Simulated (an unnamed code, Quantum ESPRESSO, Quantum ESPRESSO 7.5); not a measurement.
## Gate doping of Y2COS MXene, 1 layer

How rigid are the bands of Y2COS MXene, 1 layer under field-effect doping?

Program: Quantum ESPRESSO 7.5. Level of theory: plane-wave DFT, PBE, GBRV ultrasoft pseudopotentials (geometry by the unnamed code with PAW datasets; geometry under PBE). Results are calculated unless marked as measured.

## (1) Starting point

The cell holds 5 atoms: 1 S, 2 Y, 1 C and 1 O. Its edges and angles: a = 3.478 Å, b = 3.478 Å, c = 27.897 Å, α = 90.0°, β = 90.0°, γ = 120.0°. It derives from Y2COS. Vacuum lies along c.

Coordinates:

```cif
data_structure
_symmetry_space_group_name_H-M 'P 1'
_symmetry_Int_Tables_number 1
_cell_length_a 3.4778
_cell_length_b 3.4778
_cell_length_c 27.8972
_cell_angle_alpha 90.000
_cell_angle_beta 90.000
_cell_angle_gamma 120.000
_cell_volume 292.21
loop_
_atom_site_label
_atom_site_type_symbol
_atom_site_fract_x
_atom_site_fract_y
_atom_site_fract_z
_atom_site_occupancy
S1 S 0.33333 0.66667 0.39430 1
Y2 Y 0.66667 0.33333 0.46218 1
C3 C 0.00000 0.00000 0.51137 1
Y4 Y 0.33333 0.66667 0.56056 1
O5 O 0.66667 0.33333 0.60570 1
```

## (2) Relaxation with the unnamed code

The geometry comes first, from a plane-wave PAW code, so that the later runs on this slab share one structure.

The input, input.yaml:

```yaml
crystal:
  lattice:
    - [3.47776, 0.0, 0.0]
    - [-1.73888, 3.0118285083, 0.0]
    - [0.0, 0.0, 27.8972203095]
  atoms:
    - { symbol: S, position: [0.3333333333, 0.6666666667, 0.3943045177] }
    - { symbol: "Y", position: [0.6666666667, 0.3333333333, 0.4621848431] }
    - { symbol: C, position: [0.0, 0.0, 0.5113736664] }
    - { symbol: "Y", position: [0.3333333333, 0.6666666667, 0.5605624897] }
    - { symbol: O, position: [0.6666666667, 0.3333333333, 0.6056954823] }
kpoints:
  mp_grid: { grid: [12, 12, 1] }
hamiltonian:
  xc: pbe
scf:
  occupations: { method: fermi_dirac, width: 0.05 }
  convergence: { dr2_threshold: 1.0e-08 }
efield:
  axis: 3
  dipole_correction: true
  ramp_position: 0.97
  ramp_width: 0.04
relax:
  f_tol: 0.01
  cell: { fix: [c, alpha, beta] }
output:
  write_potential: true
  write_density: true
  volumetric_format: npy
```

Command:

```
$ dft run input.yaml --threads 4 --pin off --max-ram 8192MiB --backend cpu --events-out ev --progress --plain --runs-dir out
```

Numbers of over 12 decimals in the logs are rounded to 6 here.

The log of the run:

```text
Warning: relax.cell: scf.convergence.dr2_threshold = 1e-8 eV is looser than the 5e-10 eV advised for a relaxation that steers and ends on the stress (1e-10 eV for each atom of the cell: 5). What an SCF threshold leaves in a stress goes as its square root, and in the free energy as the threshold itself, and one threshold admits the most on a small cell: [figures from the program's tests cut] Set scf.convergence.dr2_threshold to 5e-10 eV or tighter. The threshold is an SCF's pass mark: one that does not reach it within its budget of iterations ends unconverged, or closes short of it on a stop that the run arms, and scf.convergence.dr2_threshold's page says what that costs each kind of run
Engine: dft, aarch64-unknown-linux-gnu
Pseudopotentials: kind: paw
Pseudopotential: S, paw, valence charge 6, recommended cutoff 420 eV (normal), S.paw
Pseudopotential: Y, paw, valence charge 11, recommended cutoff 420 eV (normal), Y.paw
Pseudopotential: C, paw, valence charge 4, recommended cutoff 420 eV (normal), C.paw
Pseudopotential: O, paw, valence charge 6, recommended cutoff 420 eV (normal), O.paw
Functional definition: PBE
  parameter kappa = 0.804
  parameter beta = 0.066725
  exchange = pbe_x(kappa = kappa, mu = beta*pi^2/3)
  correlation = pbe_c(beta = beta)
Crystal: 5 atoms, lattice volume = 292.207 Å³
Basis set: ecut = 420 eV, 5691 PW (Γ), exchange–correlation on 48×48×384 points (8 copies of the dense FFT grid, shifted against one another)
Bands: 24, of which v1, the nominal top of the filled ones, is band 19 counted from 1 (18 counted from 0)
Symmetry: 6 space group operations
Space group: P3m1 (ITA 156), of the structure as read, at distance tolerance 6.6e-5 Å
k-points: 19 of 144 (time reversal used)
Non-local potential: S, projectors of the file, l = 0: 2, l = 1: 2, l = 2: 2
Non-local potential: Y, projectors of the file, l = 0: 3, l = 1: 2, l = 2: 2, l = 3: 1
Non-local potential: C, projectors of the file, l = 0: 2, l = 1: 2, l = 2: 1
Non-local potential: O, projectors of the file, l = 0: 2, l = 1: 2, l = 2: 1
PAW form: soft (Blöchl's): semilocal exchange-correlation on the pseudo side does not see the compensation charge
PAW one-centre angular grid: S, 110 points (default); XC on 64 Gauss nodes
PAW one-centre angular grid: Y, 590 points (default); XC on 64 Gauss nodes
PAW one-centre angular grid: C, 110 points (default); XC on 64 Gauss nodes
PAW one-centre angular grid: O, 110 points (default); XC on 64 Gauss nodes
Initial density: superposition of atomic densities (neutral atoms: chi_scale 0, normalization atom), corrected by the library's trained network
Initial wavefunctions: pseudopotential atomic-orbital guess
Functional: x = pbe(κ = 0.804, μ = 0.219515), c = pbe(β = 0.066725)
SCF iter   1: F=—  HF=-9420.136754 eV  |F-HF|=—  |Δ(HF+E_count)|=         —  Δρ=2.01e-2  dr2=1.57e1  ethr=1.77e-3  p=-0.016 e·Å  D=-1.02e-2 V/Å  ΔV_dip=0.28 eV  dr2_dipole=4.12e0  V_vac-E_F(+/−)=7.99/7.71 eV  ⟨swp⟩=8.7  Hψ=2615  notcnv=0
efield: sawtooth ramp at fractional position 0.9700 (set: `efield.ramp_position`, or a place that a band, a saddle search or an elastic batch's reference lends), width 0.0400; the density the first Hamiltonian is built on has a dipole p = -0.016 e·Å; the dipole correction subtracts the counter field D = -1.02e-2 V/Å, which shifts the + side's vacuum level by +0.28 eV against the − side's; the planar-averaged density in the ramp window peaks in size at 1.3e-6 e/Å³
preconditioner: auto → LDOS  [metal: Δε(μ)=0.027 eV  Ē_g=13.697 eV  σ=0.050 eV  W_gap=0.13  n_scr=16 (ndim 8)  ℏωp=12.7 eV  f_vac=0.676  D(μ)=4.61/eV (n_scr^D=14)  β→1.0]
SCF iter   2: F=—  HF=-9419.859831 eV  |F-HF|=—  |Δ(HF+E_count)|=   2.77e-1  Δρ=1.26e-2  dr2=7.57e-1  ethr=1.77e-3  p=-0.050 e·Å  D=-3.11e-2 V/Å  ΔV_dip=0.87 eV  dr2_dipole=3.86e-2  V_vac-E_F(+/−)=8.30/7.44 eV  ⟨swp⟩=3.1  Hψ=932  notcnv=0
SCF iter   3: F=—  HF=-9419.768298 eV  |F-HF|=—  |Δ(HF+E_count)|=   9.15e-2  Δρ=5.03e-3  dr2=1.69e-1  ethr=1.77e-3  p=-0.058 e·Å  D=-3.60e-2 V/Å  ΔV_dip=1.01 eV  dr2_dipole=4.12e-2  V_vac-E_F(+/−)=8.27/7.26 eV  ⟨swp⟩=1.4  Hψ=474  notcnv=0
SCF iter   4: F=—  HF=-9419.753760 eV  |F-HF|=—  |Δ(HF+E_count)|=   1.45e-2  Δρ=1.17e-3  dr2=1.00e-2  ethr=4.44e-4  p=-0.075 e·Å  D=-4.64e-2 V/Å  ΔV_dip=1.29 eV  dr2_dipole=1.61e-3  V_vac-E_F(+/−)=8.34/7.04 eV  ⟨swp⟩=2.0  Hψ=789  notcnv=0
SCF iter   5: F=—  HF=-9419.751781 eV  |F-HF|=—  |Δ(HF+E_count)|=   1.98e-3  Δρ=4.12e-4  dr2=1.03e-3  ethr=2.64e-5  p=-0.081 e·Å  D=-5.02e-2 V/Å  ΔV_dip=1.40 eV  dr2_dipole=1.22e-5  V_vac-E_F(+/−)=8.35/6.95 eV  ⟨swp⟩=2.1  Hψ=683  notcnv=0
SCF iter   6: F=—  HF=-9419.751819 eV  |F-HF|=—  |Δ(HF+E_count)|=   3.77e-5  Δρ=1.79e-4  dr2=1.84e-4  ethr=2.71e-6  p=-0.082 e·Å  D=-5.09e-2 V/Å  ΔV_dip=1.42 eV  dr2_dipole=4.80e-7  V_vac-E_F(+/−)=8.35/6.93 eV  ⟨swp⟩=2.2  Hψ=678  notcnv=0
SCF iter   7: F=—  HF=-9419.751843 eV  |F-HF|=—  |Δ(HF+E_count)|=   2.37e-5  Δρ=3.83e-5  dr2=1.16e-5  ethr=4.84e-7  p=-0.083 e·Å  D=-5.16e-2 V/Å  ΔV_dip=1.44 eV  dr2_dipole=1.48e-7  V_vac-E_F(+/−)=8.35/6.91 eV  ⟨swp⟩=2.1  Hψ=632  notcnv=0
SCF iter   8: F=—  HF=-9419.751821 eV  |F-HF|=—  |Δ(HF+E_count)|=   2.11e-5  Δρ=1.44e-5  dr2=1.40e-6  ethr=3.05e-8  p=-0.083 e·Å  D=-5.16e-2 V/Å  ΔV_dip=1.44 eV  dr2_dipole=1.73e-7  V_vac-E_F(+/−)=8.35/6.91 eV  ⟨swp⟩=2.6  Hψ=767  notcnv=0
SCF iter   9: F=—  HF=-9419.751968 eV  |F-HF|=—  |Δ(HF+E_count)|=   1.46e-4  Δρ=6.92e-6  dr2=4.61e-7  ethr=3.67e-9  p=-0.083 e·Å  D=-5.16e-2 V/Å  ΔV_dip=1.44 eV  dr2_dipole=2.50e-8  V_vac-E_F(+/−)=8.35/6.91 eV  ⟨swp⟩=1.6  Hψ=556  notcnv=0
SCF iter  10: F=—  HF=-9419.751968 eV  |F-HF|=—  |Δ(HF+E_count)|=   1.16e-7  Δρ=2.53e-6  dr2=4.59e-8  ethr=1.21e-9  p=-0.083 e·Å  D=-5.16e-2 V/Å  ΔV_dip=1.44 eV  dr2_dipole=1.31e-10  V_vac-E_F(+/−)=8.35/6.91 eV  ⟨swp⟩=1.3  Hψ=484  notcnv=0
SCF iter  11: F=-9419.751968 eV  HF=-9419.751968 eV  |F-HF|=1.04e-8  |Δ(HF+E_count)|=   6.89e-8  Δρ=6.73e-7  dr2=5.33e-9  ethr=2.63e-11  p=-0.083 e·Å  D=-5.16e-2 V/Å  ΔV_dip=1.44 eV  dr2_dipole=2.98e-10  V_vac-E_F(+/−)=8.35/6.91 eV  ⟨swp⟩=9.7  Hψ=3278  notcnv=0
SCF 1 converged in 11 iterations: F = -9419.751968 eV  dr2 = 5.33e-9
  greatest PAW one-centre occupation: 0.993 electrons in one spin orbital (limit 2), on the Y atom at site 3 (counted from 0), in its partial waves of l = 0
[...]
relax step   6: F+E_penalty+E_count = -9421.41735513 eV  Δ(F+E_penalty+E_count) = -2.146e-3 eV  max|allowed force component| = 2.576e-2 eV/Å  Δτ_max = 0.0136 Å  P = -0.020 GPa  Ω = 318.401 Å³  energy of the carried Pulay correction = -8.938e-3 eV  fix = [c, alpha, beta]  reactions: c -0.027 GPa  (9 SCF iters, accepted)
[...]
relax step   7: F+E_penalty+E_count = -9421.41752420 eV  Δ(F+E_penalty+E_count) = -1.691e-4 eV  max|allowed force component| = 3.713e-3 eV/Å  Δτ_max = 0.0037 Å  P = -0.016 GPa  Ω = 318.109 Å³  energy of the carried Pulay correction = -8.842e-3 eV  fix = [c, alpha, beta]  reactions: c -0.044 GPa  (7 SCF iters, accepted)
[...]
relax step   8: F+E_penalty+E_count = -9421.43264258 eV  Δ(F+E_penalty+E_count) = -1.512e-2 eV  max|allowed force component| = 4.433e-3 eV/Å  Δτ_max = 0.0000 Å  P = +0.054 GPa  Ω = 318.109 Å³  fix = [c, alpha, beta]  reactions: c -0.006 GPa  stress off target by 8.41e-2 GPa on what of the cell is left free  SCF on the basis re-selected at this cell (its energy is not comparable with the rows above)  (6 SCF iters)
[...]
relax step   9: F+E_penalty+E_count = -9421.43257567 eV  Δ(F+E_penalty+E_count) = +6.690e-5 eV  max|allowed force component| = 9.672e-3 eV/Å  Δτ_max = 0.0081 Å  P = +0.011 GPa  Ω = 319.172 Å³  energy of the carried Pulay correction = -3.440e-4 eV  fix = [c, alpha, beta]  reactions: c +0.015 GPa  (8 SCF iters, accepted)
iter 1 solved again at ethr=3.63e-7 eV; its pass at ethr=3.10e-3 eV (dr2=1.38e-4 eV) is discarded
SCF iter   1: F=—  HF=-9421.432538 eV  |F-HF|=—  |Δ(HF+E_count)|=         —  Δρ=1.60e-5  dr2=4.90e-8  ethr=3.63e-7  p=0.105 e·Å  D=5.93e-2 V/Å  ΔV_dip=-1.65 eV  dr2_dipole=3.21e-10  V_vac-E_F(+/−)=5.13/6.78 eV  ⟨swp⟩=3.9  Hψ=3785  notcnv=0
efield: sawtooth ramp at fractional position 0.9700 (set: `efield.ramp_position`, or a place that a band, a saddle search or an elastic batch's reference lends), width 0.0400; the density the first Hamiltonian is built on has a dipole p = 0.105 e·Å; the dipole correction subtracts the counter field D = 5.93e-2 V/Å, which shifts the + side's vacuum level by -1.65 eV against the − side's; the planar-averaged density in the ramp window peaks in size at 1.2e-6 e/Å³
eigensolver tolerance schedule: the retry pair's looser diagonalisation over-reported the residual by 2813.34 of it (diagonalisation noise at 0.49 of the residual, at the tolerance the schedule requests for it); recorded, not acted on — ethr = c·dr2/N_el stays at c = 1.0e-1
preconditioner: auto → LDOS  [metal: Δε(μ)=0.007 eV  Ē_g=8.098 eV  σ=0.050 eV  W_gap=0.03  n_scr=16 (ndim 8)  ℏωp=9.7 eV  f_vac=0.685  D(μ)=4.87/eV (n_scr^D=14)  β→1.0]
SCF iter   2: F=—  HF=-9421.432907 eV  |F-HF|=—  |Δ(HF+E_count)|=   3.69e-4  Δρ=2.75e-6  dr2=1.60e-8  ethr=1.29e-10  p=0.105 e·Å  D=5.93e-2 V/Å  ΔV_dip=-1.65 eV  dr2_dipole=1.37e-11  V_vac-E_F(+/−)=5.13/6.78 eV  ⟨swp⟩=3.3  Hψ=1157  notcnv=0
SCF iter   3: F=-9421.432907 eV  HF=-9421.432906 eV  |F-HF|=7.17e-7  |Δ(HF+E_count)|=   7.03e-7  Δρ=9.68e-7  dr2=2.94e-9  ethr=2.63e-11  p=0.105 e·Å  D=5.93e-2 V/Å  ΔV_dip=-1.65 eV  dr2_dipole=7.67e-12  V_vac-E_F(+/−)=5.13/6.78 eV  ⟨swp⟩=14.1  Hψ=3624  notcnv=0
SCF 10 converged in 3 iterations: F = -9421.432907 eV  dr2 = 2.94e-9
relax step  10: F+E_penalty+E_count = -9421.43290684 eV  Δ(F+E_penalty+E_count) = -3.312e-4 eV  max|allowed force component| = 9.651e-3 eV/Å  Δτ_max = 0.0000 Å  P = +0.011 GPa  Ω = 319.172 Å³  fix = [c, alpha, beta]  reactions: c +0.015 GPa  stress off target by 9.23e-3 GPa on what of the cell is left free  SCF on the basis re-selected at this cell (its energy is not comparable with the rows above)  (3 SCF iters)
basis re-selected at this cell: Δ(F+E_penalty+E_count) = -3.312e-4 eV, ΔP = +0.001 GPa vs the last step (what re-selecting the basis moved, of the pressure what is left beyond the Pulay correction that the steps carried, after the strain that the cell walked since its last selection, with what the two solves' SCF thresholds leave and, on support functions, any second-order correction that the steps lacked; it is no m [...]
WARN: The output density's exchange-correlation potential varies sharply where the density is thin. Do not read a vacuum level from v_tot or v_xc, or from such a field of the output density. On a cell that repeats whose density bears no net charge and no dipole along the vacuum's axis use v_es (v_loc + v_h of the components); under efield.dipole_correction with no amplitude use v_es + v_field, which holds any externa [...]
SCF converged after 3 iterations
Free energy (F): -9421.432907 eV
Harris-Foulkes:  -9421.432906 eV  (|F-HF|=7.17e-7)
Internal energy: -9421.394399 eV  (E = F + TS)
E sigma→0 (E₀):  -9421.413653 eV
Entropy (-TS):   -0.038508 eV (-7.702 meV/atom)
Fermi energy:    -1.985676 eV
Dipole field:    D = 0.059278 V/Å  (p = 0.104557 e·Å, saw-weighted, corrected)
Work function:   Φ+ = 5.1260 eV   Φ− = 6.7797 eV
Levels:          The Fermi level and band energies are counted from a zero that moves with the ramp; work functions are not
--- Per-component energies (eV) ---
  E_band       = -588.348504
  E_kinetic    = 976.780695
  E_local      = -31508.216703  (includes V_loc(G=0)·N_el)
  E_nonlocal   = 203.111223
  E_hartree    = 15266.496065
  E_xc         = -566.076644
  E_vxc        = -639.697362  (∫ρ·V_xc dr)
  E_paw        = -6507.003252  (= ΣΔE_a)
  E_vpaw       = -152.133258  (= ΣTr[D̂ρ^β])
  E_aug_tail   = 0.002432  (compensation charges beyond the density's cutoff)
  E_efield     = 0.003099  (sawtooth field / dipole correction)
  E_vefield    = -1.184839  (∫n·V_field dr)
  E_ewald      = 12713.508686
  E_smearing   = -0.038508  (= −TS)
  E_closure    = -0.000000  (closes the sum)
  Σ components = -9421.432907   (vs F -9421.432907, Δ=0.00e0)
--- Forces (eV/Å), atoms counted from 1 ---
  atom   1  S      0.00000000    -0.00000000    -0.00145458
  atom   2  Y      0.00000000     0.00000000    -0.00112501
  atom   3  C      0.00000000     0.00000000    -0.00964980
  atom   4  Y      0.00000000     0.00000000     0.00928877
  atom   5  O      0.00000000    -0.00000000     0.00294778
  max |Σ_I F_I| component: 7.15e-6 eV/Å
--- Stress (GPa, compression-positive) ---
        0.009231      -0.000000      -0.000000
       -0.000000       0.009231      -0.000000
        0.000000      -0.000000       0.014800
  P = ⅓ Tr σ = 0.0111 GPa (0.111 kbar)
--- Band table (eV; the first three rows and the last of 19) ---
  k-point 0: bands = [... 15 lower, -2.7963, -2.7963, -2.0231, -1.0824, -1.0824, 1.8357, 2.0572, 2.1546, ... 1 higher]
  k-point 1: bands = [... 15 lower, -3.0233, -2.7794, -1.8370, -1.4356, -1.2029, 1.8341, 2.0476, 2.2126, ... 1 higher]
  k-point 2: bands = [... 15 lower, -3.2883, -2.7520, -2.2513, -1.6281, -1.4573, 1.5263, 2.2716, 2.4077, ... 1 higher]
  k-point 18: bands = [... 15 lower, -3.7190, -3.4145, -3.1005, -2.6729, -2.3061, 1.8653, 2.8177, 2.9734, ... 1 higher]
--- Relaxed structure (8 steps of the walk, 8 accepted, 2 SCFs on fresh bases) ---
  F+E_penalty+E_count = -9421.43290684 eV   max|allowed force component| = 9.651e-3 eV/Å   (the final SCF, on the basis selected at the relaxed cell)
  cell:  # Å, volume = 319.1725 Å³
    - [3.634686, 0, 0]
    - [-1.817343, 3.147731, 0]
    - [0, 0, 27.8972203095]
  atoms:
    - { symbol: S, position: [0.333333, 0.666667, 0.400214] }
    - { symbol: Y, position: [0.666667, 0.333333, 0.458298] }
    - { symbol: C, position: [-2.23303841396994e-18, 0, 0.507613] }
    - { symbol: Y, position: [0.333333, 0.666667, 0.571849] }
    - { symbol: O, position: [0.666667, 0.333333, 0.596147] }
```

Wall time 31 s (4 threads of Arm Neoverse V2, shared host); peak memory 0.64 GiB; 2 min of CPU time.

The steps of the relaxation:

```
step  energy less that of the first step (eV)  largest force component (eV/Å)  pressure (GPa)  volume (Å³)
   1                                   0.0000                          5.5117            1.54       292.21
   2                                  -1.2071                          2.6837            1.03       295.33
   3                                  -1.6081                          0.5866            1.21       307.22
   4                                  -1.6602                          0.2706            0.11       316.41
   5                                  -1.6632                          0.1648            0.08       317.25
   6                                  -1.6654                          0.0258           -0.02       318.40
   7                                  -1.6656                          0.0037           -0.02       318.11
  8*                                  -1.6807                          0.0044            0.05       318.11
   9                                  -1.6806                          0.0097            0.01       319.17
 10*                                  -1.6809                          0.0097            0.01       319.17
```

Relaxation steps marked * repeat the geometry before them on a plane-wave basis chosen anew for their cell, so energy and pressure can jump there.

```
cell as run  before  after  change
      a (Å)   3.478  3.635  +4.5 %
      b (Å)   3.478  3.635  +4.5 %
```

The atoms that moved most (Å, along periodic axes as changes of fractional coordinates times the final cell, across vacuum about the mean position):

```
atom     dx     dy      dz  length
  Y4  0.000  0.000   0.315   0.315
  O5  0.000  0.000  -0.266   0.266
  S1  0.000  0.000   0.165   0.165
  Y2  0.000  0.000  -0.108   0.108
  C3  0.000  0.000  -0.105   0.105
```

The relaxed structure:

```cif
data_structure
_symmetry_space_group_name_H-M 'P 1'
_symmetry_Int_Tables_number 1
_cell_length_a 3.6347
_cell_length_b 3.6347
_cell_length_c 27.8972
_cell_angle_alpha 90.000
_cell_angle_beta 90.000
_cell_angle_gamma 120.000
_cell_volume 319.17
loop_
_atom_site_label
_atom_site_type_symbol
_atom_site_fract_x
_atom_site_fract_y
_atom_site_fract_z
_atom_site_occupancy
S1 S 0.33333 0.66667 0.40021 1
Y2 Y 0.66667 0.33333 0.45830 1
C3 C 0.00000 0.00000 0.50761 1
Y4 Y 0.33333 0.66667 0.57185 1
O5 O 0.66667 0.33333 0.59615 1
```

Read from the output:

- free energy: -9421.4329 eV
- energy at zero smearing: -9421.4137 eV
- smearing term TS: 0.03851 eV
- Fermi energy: -1.986 eV
- symmetry operations: 6
- work function of the upper face: 5.126 eV
- work function of the lower face: 6.780 eV
- dipole along the normal: 0.1046 e·Å

(Part 1 of 8 ends here.)

[Logs are printed without paths, hosts, clocks, repeated set-up lines and the standing remarks that a program may print on its own settings, such as how far it seeks lower states.]

[Hosts, paths, dates, database ids (printed as entryN), source tags and the programs' standing remarks are cut or masked in the printed files.]

[Maps of the electrostatic potential energy from the unnamed code leave out the sawtooth potential of an applied field or a dipole correction, so their vacuum need not be flat; planar profiles and work functions include it.]
